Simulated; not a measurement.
# Quasiparticle gap of HfS2 (1T monolayer), part 2 of 2

Aim: the quasiparticle gap of HfS2 (1T monolayer), starting from PBE.

PBE, then G0W0 on it, plane waves, PAW. Known limits of the many-body steps: finite bands, screening cutoff and k mesh; no spin-orbit coupling in G0W0; screening cutoff under 40 eV in some runs.

So far. Step 2 (Relaxing the structure): The program's warnings for this run: band table not solved further. Step 3 (Bands along the symmetry lines): Over mesh and path the gap is 1.219 eV, from k = Γ to k = (0.500, 0.000, 0.000). The least direct gap found is 2.051 eV, at k = Γ. The program's warnings for this run: xc potential rough in thin density.

### Step 4. One-shot GW

G0W0 replaces the xc potential by a self-energy built once from the orbitals of the start. Levels are corrected in the window of bands that the input names, at points of the mesh.

This step: G0W0 on PBE, plane waves, PAW; PAW set soft_1.

Contents of input.yaml:

```yaml
crystal:
  lattice:
    - [3.6221838344, 0.0, 0.0]
    - [-1.8110919172, 3.1369032178, 0.0]
    - [0.0, 0.0, 29.0]
  atoms:
    - { symbol: Hf, position: [0.0, 0.0, 0.5] }
    - { symbol: S, position: [0.3333333333, 0.6666666667, 0.5501038486] }
    - { symbol: S, position: [0.6666666667, 0.3333333333, 0.4498961514] }
  periodic: [true, true, false]
kpoints:
  mp_grid: { grid: [6, 6, 1] }
hamiltonian:
  xc: pbe
  pseudopotentials: { kind: paw, paw: { folder: soft_1 } }
scf:
  occupations: { method: fixed }
  convergence: { dr2_threshold: 1.0e-10 }
gw:
  n_empty_bands: 438
  ecut_chi: 70.0
  qp_bands: [v2, c2]
  qp_kpoints: band_edges
  screening: { model: contour_deformation }
```

Started as:

```console
$ dft run input.yaml --threads 3 --pin off --max-ram 92160MiB --backend cuda --events-out ev --progress --plain --runs-dir out --devices 1 --max-vram 13GiB
```

Numbers of over 12 decimals in the logs are rounded to 6 here.

The program printed:

```text
GPUs: using 1 of 1 available (devices: 1).
[...]
GPU FFT provider: cuFFT
GPU libraries: cuBLAS 13.8.2, cuFFT 12.4.0, cuSOLVER 12.3.4
Crystal: 3 atoms, lattice volume = 329.511 Å³
Basis set: ecut = 420 eV, 6337 PW (Γ)
Bands: 23, of which v1, the nominal top of the filled ones, is band 19 counted from 1 (18 counted from 0)
Symmetry: 12 space group operations
[...]
k-points: 7 of 36
[...]
GPU buffer pool allocated for 125000 grid points (all kernels)
[...]
SCF iter   1: F=—  HF=-17531.934596 eV  |F-HF|=—  |Δ(HF+E_count)|=         —  Δρ=2.39e-2  dr2=3.04e0  ethr=3.10e-3  ⟨swp⟩=7.1  Hψ=902  notcnv=0  defer=11
[...]
SCF iter  11: F=-17531.032291 eV  HF=-17531.032291 eV  |F-HF|=0.00e0  |Δ(HF+E_count)|=  3.02e-10  Δρ=6.37e-8  dr2=1.22e-11  ethr=1.00e-12  ⟨swp⟩=12.1  Hψ=1246  notcnv=0
SCF 1 converged in 11 iterations: F = -17531.032291 eV  dr2 = 1.22e-11
[...]
NSCF: frozen V_eff on 7 k-points
the band table was solved once the SCF had ended and its energy, with any forces and stress, was formed, with the checks that follow a solve (1177 applications of the Hamiltonian). They found nothing against the state; the energy, forces and stress were not computed again (output.eigenvalues in the input reference)
[...]
G₀W₀ screening: q 1/7
[... further progress lines ...]
SCF converged after 11 iterations
Free energy (F): -17531.032291 eV
[...]
Internal energy: -17531.032291 eV  (E = F + TS)
E sigma→0 (E₀):  -17531.032291 eV
Fermi energy:    -6.341305 eV
[...]
--- Band table (eV; the first three rows and the last of 7) ---
  k-point 0: bands = [... 15 lower, -8.9665, -7.2547, -6.3413, -6.3413, -4.2907, -4.2907, -3.5761, -1.0319]
  k-point 1: bands = [... 15 lower, -8.8204, -7.8624, -6.9287, -6.8540, -4.4289, -3.5147, -3.0521, -1.4606]
  k-point 2: bands = [... 15 lower, -8.8884, -8.7047, -7.3857, -7.2489, -4.9390, -2.6013, -2.3728, -0.6270]
  k-point 6: bands = [... 15 lower, -9.7984, -8.2331, -8.2331, -8.1521, -3.5360, -2.7289, -2.7289, -0.4102]
--- G₀W₀: contour deformation, 7 samples at zero and on the imaginary axis and 2 off it, 36 q-points, 438 empty bands' worth ---
  eigenvalues of the whole cell's RPA ε∞ on this k-mesh (on a slab, of 1 + 4πα/V) = 1.1558, 3.1394, 3.1394; static W/v taken at q = 0 is 0.526244
  bands read: the sum over 457 bands ends inside a degenerate multiplet in 1 slot, whose members it reads at an even weight; the widest, k=0: bands 457 to 458 (counted from 1) at 1/2 each
  gw.qp_kpoints: band_edges: 7 of 7 stored k-points solved, in 1 pass; an edge of the gap read off the rows below is read off those points alone
    ik  band        ε_KS         Σx   Σc(E_QP)       V_xc       Z   E_QP_lin       E_QP  E_QP is
     0    18     -6.3413   -18.6225     1.7911   -16.3284  0.7286    -6.8523    -6.8442  root
     0    19     -6.3413   -18.6225     1.7911   -16.3284  0.7286    -6.8523    -6.8442  root
     0    20     -4.2907   -10.7609    -4.3808   -15.9051  0.7335    -3.5045    -3.5274  root
     0    21     -4.2907   -10.7609    -4.3808   -15.9051  0.7335    -3.5045    -3.5274  root
     1    18     -6.9287   -18.1293     1.7615   -15.8463  0.7240    -7.4595    -7.4501  root
     1    19     -6.8540   -17.8852     2.1421   -15.1564  0.7169    -7.4537    -7.4406  root
     1    20     -4.4289   -10.4174    -4.1479   -15.2825  0.7348    -3.6922    -3.7117  root
     1    21     -3.5147   -11.2168    -4.5426   -16.5180  0.7194    -2.7298    -2.7560  root
     2    18     -7.3857   -18.3557     2.1252   -15.6450  0.7183    -7.9846    -7.9712  root
     2    19     -7.2489   -18.0169     2.2712   -15.1602  0.7093    -7.8488    -7.8344  root
     2    20     -4.9390   -10.0736    -3.8241   -14.5646  0.7389    -4.2566    -4.2721  root
     2    21     -2.6013   -11.3725    -5.1774   -17.3537  0.7024    -1.7708    -1.7976  root
     3    18     -7.6541   -17.9866     2.4652   -14.8909  0.7030    -8.3038    -8.2846  root
     3    19     -7.3957   -18.5974     2.2840   -15.7051  0.7179    -8.0184    -8.0040  root
     3    20     -5.1225   -10.2409    -3.6509   -14.5447  0.7386    -4.4552    -4.4695  root
     3    21     -2.1979   -11.8302    -5.5101   -18.1857  0.6989    -1.3172    -1.3525  root
     4    18     -7.9248   -17.9170     2.1282   -15.2421  0.7073    -8.4859    -8.4715  root
     4    19     -6.9420   -18.2069     2.2101   -15.4235  0.7143    -7.5279    -7.5153  root
     4    20     -3.9556   -10.3756    -4.4743   -15.5778  0.7241    -3.2049    -3.2277  root
     4    21     -3.7080   -10.7209    -4.0364   -15.4489  0.7238    -2.9975    -3.0163  root
     5    18     -8.3202   -18.2569     2.5519   -15.1225  0.6927    -8.9176    -8.9027  root
     5    19     -7.5988   -18.1463     2.4408   -15.1000  0.7035    -8.2206    -8.2042  root
     5    20     -4.2090   -10.5847    -4.0048   -15.2741  0.7291    -3.5053    -3.5243  root
     5    21     -2.8181   -10.8624    -4.8322   -16.4579  0.7090    -2.0298    -2.0548  root
     6    18     -8.2331   -18.3721     2.6568   -15.1577  0.6788    -8.8038    -8.7905  root
     6    19     -8.1521   -18.1485     2.7547   -14.7276  0.6975    -8.8384    -8.8183  root
     6    20     -3.5360   -10.2892    -4.7812   -15.8182  0.7276    -2.7621    -2.7883  root
     6    21     -2.7289   -10.9504    -4.8450   -16.5577  0.7024    -1.9437    -1.9666  root
```

Run time: 20 s. Hardware: 1 × NVIDIA H100 80GB HBM3 (shared by 6 runs) with 3 threads of AMD EPYC 7R13 (Zen 3), shared host; peak memory 1.8 GiB; 28 s of CPU time.

Numbers from this step:

| Quantity | Value |
| --- | --- |
| bands summed | 457 |
| plane waves in the screening matrix | 477 |
| q-points in the mesh | 36 |
| G0W0 gap over the corrected points | 2.375 eV |
| k of the valence top | 0, 0, 0 |
| k of the conduction bottom | 0, -0.5, 0 |
| starting gap on the mesh | 1.219 eV |
| Z at the valence top | 0.7286 |
| Z at the conduction bottom | 0.7386 |
| least direct G0W0 gap over the corrected points | 3.317 eV |

Over all 7 irreducible mesh points the G0W0 gap is 2.375 eV, from k = Γ to k = (0.000, -0.500, 0.000). The PBE gap of this run on the mesh is 1.219 eV. The two states that bound the G0W0 gap lie that far apart at the start, so the correction of the gap is 2.375 − 1.219 = +1.156 eV.

Labels follow the order of the start: v1 is the top filled band, c1 the lowest empty one; levels that stay degenerate share a row, the window can cut a multiplet, doubted levels are not marked in this list, bands outside the window were not corrected, and the list may be a part of the corrected levels. Levels before and after the correction, in eV, zero at the valence-band top of each column:

```csv
,conduction bottom,valence top
Kohn-Sham,1.22,0.00
G0W0,2.37,0.00
```

```csv
,level,occupation,energy (eV)
Kohn-Sham,Γ v2-v1,2,0.000
Kohn-Sham,Γ c1-c2,0,2.051
Kohn-Sham,(0 -0.5 0) v2,2,-1.313
Kohn-Sham,(0 -0.5 0) v1,2,-1.054
Kohn-Sham,(0 -0.5 0) c1,0,1.219
Kohn-Sham,(0 -0.5 0) c2,0,4.143
G0W0,Γ v2-v1,2,0.000
G0W0,Γ c1-c2,0,3.317
G0W0,(0 -0.5 0) v2,2,-1.440
G0W0,(0 -0.5 0) v1,2,-1.160
G0W0,(0 -0.5 0) c1,0,2.375
G0W0,(0 -0.5 0) c2,0,5.492
```

The parts of the quasiparticle energy for the two states that bound the G0W0 gap, in eV on the run's own scale (QP = start + Σx + Σc − Vxc, with Σc at the quasiparticle energy):

```csv
edge,k,band,start,Σx,Σc,Vxc,Z,QP
valence top,Γ,18,−6.341,−18.622,1.791,−16.328,0.729,−6.844
conduction bottom,"(0.000, -0.500, 0.000)",20,−5.122,−10.241,−3.651,−14.545,0.739,−4.470
```

### Step 5. Spin-orbit coupling in PBE

This run has two-component orbitals with spin-orbit coupling.

This step: DFT, PBE with spin-orbit coupling, plane waves, PAW; PAW set soft_1.

Contents of input.yaml:

```yaml
crystal:
  lattice:
    - [3.6221838344, 0.0, 0.0]
    - [-1.8110919172, 3.1369032178, 0.0]
    - [0.0, 0.0, 29.0]
  atoms:
    - { symbol: Hf, position: [0.0, 0.0, 0.5] }
    - { symbol: S, position: [0.3333333333, 0.6666666667, 0.5501038486] }
    - { symbol: S, position: [0.6666666667, 0.3333333333, 0.4498961514] }
  periodic: [true, true, false]
kpoints:
  mp_grid: { grid: [6, 6, 1] }
  band_path:
    path: [[0.0, 0.0, 0.0], [0.5, 0.0, 0.0], [0.3333333333, 0.3333333333, 0.0]]
    npoints: 1
hamiltonian:
  xc: pbe
  pseudopotentials: { kind: paw_fr, paw: { folder: soft_1 } }
scf:
  occupations: { method: fermi_dirac, width: 0.02 }
  n_extra_bands: 10
magnetization:
  noncollinear: true
  spin_orbit: true
output:
  eigenvalues: true
  forces: true
  stress: true
```

The program printed:

```text
[...]
GPUs: using 1 of 1 available (devices: 1).
[...]
non-collinear run that drives no moment, with spin-orbit: no starting moment large enough to seed its density (crystal.atoms[].spin), no starting occupations that ask for one, no magnetisation constraint and no magnetic field, so the semilocal B_xc is pinned to zero
[...]
GPU FFT provider: cuFFT
GPU libraries: cuBLAS 13.8.2, cuFFT 12.4.0, cuSOLVER 12.3.4
Crystal: 3 atoms, lattice volume = 329.511 Å³
Basis set: ecut = 420 eV, 6337 PW (Γ), exchange–correlation on 50×50×400 points (8 copies of the dense FFT grid, shifted against one another)
Bands: 48, of which v1, the nominal top of the filled ones, is band 38 counted from 1 (37 counted from 0)
Symmetry: 12 space group operations + 12 with time reversal
[...]
k-points: 7 of 36
Projection manifold: j_resolved (fully-relativistic pseudo-atomic orbitals)
[...]
GPU buffer pool allocated for 125000 grid points (all kernels)
[...]
SCF iter   1: F=—  HF=-17550.574326 eV  |F-HF|=—  |Δ(HF+E_count)|=         —  Δρ=2.40e-2  dr2=3.05e0  dr2_m=0.00e0 (ungated)  ethr=3.10e-3  |M|=0.00e0 ∫|m|=0.00e0 μB  |m|>n=0.0e0 m-floor=0.0e0 τ_xc=0.0e0  β_m=0.30  ⟨swp⟩=15.9  Hψ=1290  notcnv=0
[...]
SCF iter   8: F=-17549.686931 eV  HF=-17549.686931 eV  |F-HF|=1.73e-8  |Δ(HF+E_count)|=   1.16e-7  Δρ=6.91e-6  dr2=8.25e-8  dr2_m=0.00e0 (ungated)  ethr=2.63e-10  |M|=0.00e0 ∫|m|=0.00e0 μB  |m|>n=0.0e0 m-floor=0.0e0 τ_xc=0.0e0  ⟨swp⟩=20.6  Hψ=1604  notcnv=0
SCF 1 converged in 8 iterations: F = -17549.686931 eV  dr2 = 8.25e-8
[...]
SCF converged after 8 iterations
Magnetization: |M| = 0.0000 μB,  M = (+0.0000, +0.0000, +0.0000) μB
Absolute magnetization: 0.0000 μB (∫|m|)
  site 0: m = (+0.0000, +0.0000, +0.0000) μB, |m| = 0.0000 μB  (R = 1.05 Å)
  site 1: m = (+0.0000, +0.0000, +0.0000) μB, |m| = 0.0000 μB  (R = 1.05 Å)
  site 2: m = (+0.0000, +0.0000, +0.0000) μB, |m| = 0.0000 μB  (R = 1.05 Å)
Free energy (F): -17549.686931 eV
[...]
Internal energy: -17549.686931 eV  (E = F + TS)
E sigma→0 (E₀):  -17549.686931 eV
Fermi energy:    -5.706083 eV
[...]
--- Forces (eV/Å), atoms counted from 1 ---
  atom   1  Hf     0.00000000     0.00000000     0.00000000
  atom   2  S     -0.00000000    -0.00000000     0.06020998
  atom   3  S     -0.00000000     0.00000000    -0.06020998
  max |Σ_I F_I| component: 9.25e-18 eV/Å
--- 2D stress c σ (N/m, compression-positive) ---
        0.971693       0.000000       0.000000
        0.000000       0.971693       0.000000
        0.000000       0.000000       0.000000
  P = ½ c Tr σ = 0.9717 N/m
--- Band table (eV; the first three rows and the last of 7) ---
  k-point 0: bands = [... 34 lower, -6.4074, -6.4074, -6.2736, -6.2736, -4.3132, -4.3132, -4.2797, -4.2797, ... 6 higher]
  k-point 1: bands = [... 34 lower, -6.9618, -6.9618, -6.8172, -6.8172, -4.4268, -4.4268, -3.5294, -3.5294, ... 6 higher]
  k-point 2: bands = [... 34 lower, -7.4213, -7.4213, -7.2123, -7.2123, -4.9327, -4.9327, -2.6402, -2.6402, ... 6 higher]
  k-point 6: bands = [... 34 lower, -8.2245, -8.2245, -8.1211, -8.1211, -3.5411, -3.5411, -2.8359, -2.8359, ... 6 higher]
```

Run time: 6.6 s. Hardware: 1 × NVIDIA H100 80GB HBM3 (shared by 6 runs) with 3 threads; peak memory 1.1 GiB.

This step gave:

```yaml
gap: 1.157 eV
valence_top_at: Γ
conduction_bottom_at: M
least_direct_gap: 1.960 eV
cell_height: 29.00 Å
thickness_between_outer_atoms: 2.906 Å
ionisation_potential_top_face: 6.274 eV
electron_affinity_top_face: 5.117 eV
```

Over mesh and listed points the gap is 1.157 eV, from k = Γ to k = (0.500, 0.000, 0.000). The least direct gap found is 1.960 eV, at k = Γ. PBE+SOC against PBE: 1.157 − 1.219 = −0.062 eV, with the same mesh, set of files (read in its fully relativistic form for the spin-orbit run) and cutoff, and both edges at the same k points. The spin-orbit run sees mesh and listed points alone, so its gap is an upper bound: the coupling can move an edge off these points, and the change over the zone, its sign included where it is small, is not known.

### Step 6. Side by side

Each gap is the least one over the points named; times are wall times on shared hosts, not benchmarks. A G0W0 time includes the run's own self-consistent start. Runs with listed points see these and the mesh alone, so an edge that moves elsewhere is missed. Rows marked * are further runs, not shown as steps, whose inputs differ from the G0W0 step on the same start in the columns given; solver thresholds can differ too. Symmetry makes (0.500, 0.000, 0.000) and (0.000, -0.500, 0.000) one point.

```csv
level,mesh,"files, cutoff","bands summed, screening",points,gap (eV),valence top,conduction bottom,least direct gap (eV),time
PBE,6×6×1,"soft_1 PAW, 420 eV",-,mesh and path,1.219,Γ,"(0.500, 0.000, 0.000)",2.051,4.2 s
PBE+SOC,6×6×1,"soft_1 PAW, 420 eV",-,mesh and listed points,1.157,Γ,"(0.500, 0.000, 0.000)",1.960,6.6 s
G0W0@PBE*,6×6×1,"soft_1 PAW, 420 eV","194, 38 eV",all 7 irreducible mesh points,2.305,Γ,"(0.000, -0.500, 0.000)",3.270,12 s
G0W0@PBE,6×6×1,"soft_1 PAW, 420 eV","457, 70 eV",all 7 irreducible mesh points,2.375,Γ,"(0.000, -0.500, 0.000)",3.317,20 s
```

### Step 7. What came out

| Item | Value |
| --- | --- |
| PBE gap over mesh and path | 1.219 eV, from k = Γ to k = (0.500, 0.000, 0.000) |
| G0W0@PBE gap over all 7 irreducible mesh points | 2.375 eV, from k = Γ to k = (0.000, -0.500, 0.000) |
| PBE+SOC gap over mesh and listed points | 1.157 eV |
| GW settings | 6×6×1 mesh, 438 empty bands, screening to 70 eV, PAW set soft_1 files |
| known limits | finite bands, screening cutoff and k mesh; no spin-orbit coupling in G0W0; screening cutoff under 40 eV in some runs |

**Reading.** Over all 7 irreducible mesh points the G0W0 gap is 2.375 eV, from k = Γ to k = (0.000, -0.500, 0.000). The PBE gap of this run on the mesh is 1.219 eV. The two states that bound the G0W0 gap lie that far apart at the start, so the correction of the gap is 2.375 − 1.219 = +1.156 eV. The valence state moves by −6.844 − (−6.341) = −0.503 eV and the conduction state by −4.470 − (−5.122) = +0.652 eV, on the run's own scale; with 194 bands the edge states move by −0.209 and +0.877 eV, so the split between the edges depends on the bands and cutoff. Both edges that PBE shows over mesh and path lie at k points where levels were corrected. Levels at other points were not corrected, so a lower G0W0 gap elsewhere in the zone is not ruled out. From 194 bands and 38 eV to 457 bands and 70 eV the gap moves by 2.375 − 2.305 = +0.070 eV; bands and screening cutoff rise together, so their parts are not told apart. Two runs can't test a law of convergence, so the limit is not known. PBE+SOC against PBE: 1.157 − 1.219 = −0.062 eV, with the same mesh, set of files (read in its fully relativistic form for the spin-orbit run) and cutoff, and both edges at the same k points. The spin-orbit run sees mesh and listed points alone, so its gap is an upper bound: the coupling can move an edge off these points, and the change over the zone, its sign included where it is small, is not known. What spin-orbit coupling does to the G0W0 levels was not computed, so no sum with the G0W0 gap is formed. The G0W0 runs are scalar-relativistic. No pair of G0W0 runs that differ in the mesh alone is shown (6×6×1 is a supercell whose nearest images lie 22 Å apart), so the error from the mesh is not known here. G0W0 is shown with one set of atomic data (soft_1 PAW), so the error from the files is not known here. A screening cutoff under 40 eV is crude: G0W0@PBE with 194 bands at 38 eV.

[Paths, hosts, dates, memory and timing lines, banners, echoed tables and standing remarks are left out of the program output.]

[Logs are printed without paths, hosts, clocks, repeated set-up lines and the standing remarks that a program may print on its own settings, such as how far it seeks lower states.]

[Runs of the session that timed out or met a known fault of the program may be left out.]

[Cells called generated may have been cut or substituted from an entry of the Crystallography Open Database or the Materials Project.]

[Hosts, paths, dates, database ids (printed as entryN), source tags and the programs' standing remarks are cut or masked in the printed files.]
